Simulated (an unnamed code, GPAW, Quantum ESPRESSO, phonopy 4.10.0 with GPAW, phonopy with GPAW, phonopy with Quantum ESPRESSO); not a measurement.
# LiSc: vibrational entropy S against temperature, fitted and tested on a withheld row

System: LiSc, 1 Sc and 1 Li in the cell, space group Pm-3m. Cell as run: a = 3.404, b = 3.404, c = 3.404 Å, angles 90.0, 90.0, 90.0°, 2 atoms.

Method: DFT LDA, scalar-relativistic, plane waves, GPAW PAW setups (phonopy 4.10.0 with GPAW 26.7.0). Settings shared by all rows: cutoff 650 eV, smearing width 0.1 eV, 5×5×5 k-mesh, own relaxed cell on, 2×2×2 supercell, displacement 0.02 Å, n displaced cells 2. These are harmonic frequencies at zero temperature: anharmonic shifts and linewidths and thermal expansion are left out. The q mesh stands for a supercell only 6.8 Å across, so branches between the solved wavevectors are rough.

Harmonic thermodynamic functions per atom, summed by phonopy over a mesh off the zone centre; melting is ignored.

The table, with one value held back:

```
temperature (K)  vibrational entropy S (J/mol-atom/K)
              0                                  0.00
             50                                  2.70
            100                                  8.87
            200                                 20.05
            300                                 28.57
            400                                 35.14
            500                                 40.41
            600                                     ?
            700                                 48.54
            800                                 51.81
            900                                 54.70
           1000                                 57.30
```

**Question.** What vibrational entropy S should the row at temperature = 600 K hold? Fit a suitable law to the other rows.

**Law.** At high temperature the harmonic entropy is S = 3R [ln(T/θ₀) + 1] + b/T², with kθ₀ the geometric mean of ħω, so S − 3R ln T is a straight line in 1/T² (3R = 24.943 J/(mol K), T in K). Only rows from 300 K up are used. In symbols, S − 3R ln T = c0 + c1 (10⁴/T²), with vibrational entropy S in J/mol-atom/K.

**Fit.** Least squares on 7 rows: the means are 0.0388556 for 10⁴/T² and -114.626 for S − 3R ln T; the sums about the means are Sxx = 0.00819644 and Sxy = 0.105887. So c1 = Sxy/Sxx = 12.9187 and c0 = -114.626 − c1 × 0.0388556 = -115.128.

```
temperature (K)    10⁴/T²  S − 3R ln T  computed     fit  computed − fit
            300   0.11111    -113.7017     28.57  28.579          -0.009
            400    0.0625    -114.3075     35.14  35.127           0.013
            500      0.04    -114.6035     40.41  40.402           0.008
            700  0.020408    -114.8662     48.54  48.542          -0.002
            800  0.015625    -114.9269     51.81  51.811          -0.001
            900  0.012346    -114.9749     54.70  54.706          -0.006
           1000      0.01    -115.0029     57.30  57.304          -0.004
```

The intercept is 3R (1 − ln θ₀), so θ₀ = exp(1 − c0/3R) = 275 K, or 191 cm⁻¹.

**Prediction.** At temperature = 600 K, 10⁴/T² = 0.027778, the fit gives S − 3R ln T = -114.7691, so the law predicts 44.792 J/mol-atom/K. The computed value is 44.80 J/mol-atom/K, 0.008 above the prediction (under 0.1 % of it). The row lies between fitted rows, so this is an interpolation.

Run time: 19 min on 4 MPI ranks of Intel Xeon at 2.70GHz, shared host (GPAW, forces on displaced supercells, LDA, LiSc, 2 atoms in the unit cell, k-mesh 5×5×5, supercell 2×2×2).

[Host names and launcher messages were left out of these logs when they were recorded.]

[Logs are printed without paths, hosts, clocks, repeated set-up lines and the standing remarks that a program may print on its own settings, such as how far it seeks lower states.]

[Hosts, paths, dates, database ids (printed as entryN), source tags and the programs' standing remarks are cut or masked in the printed files.]

[This study's Quantum ESPRESSO runs used version 7.5.]
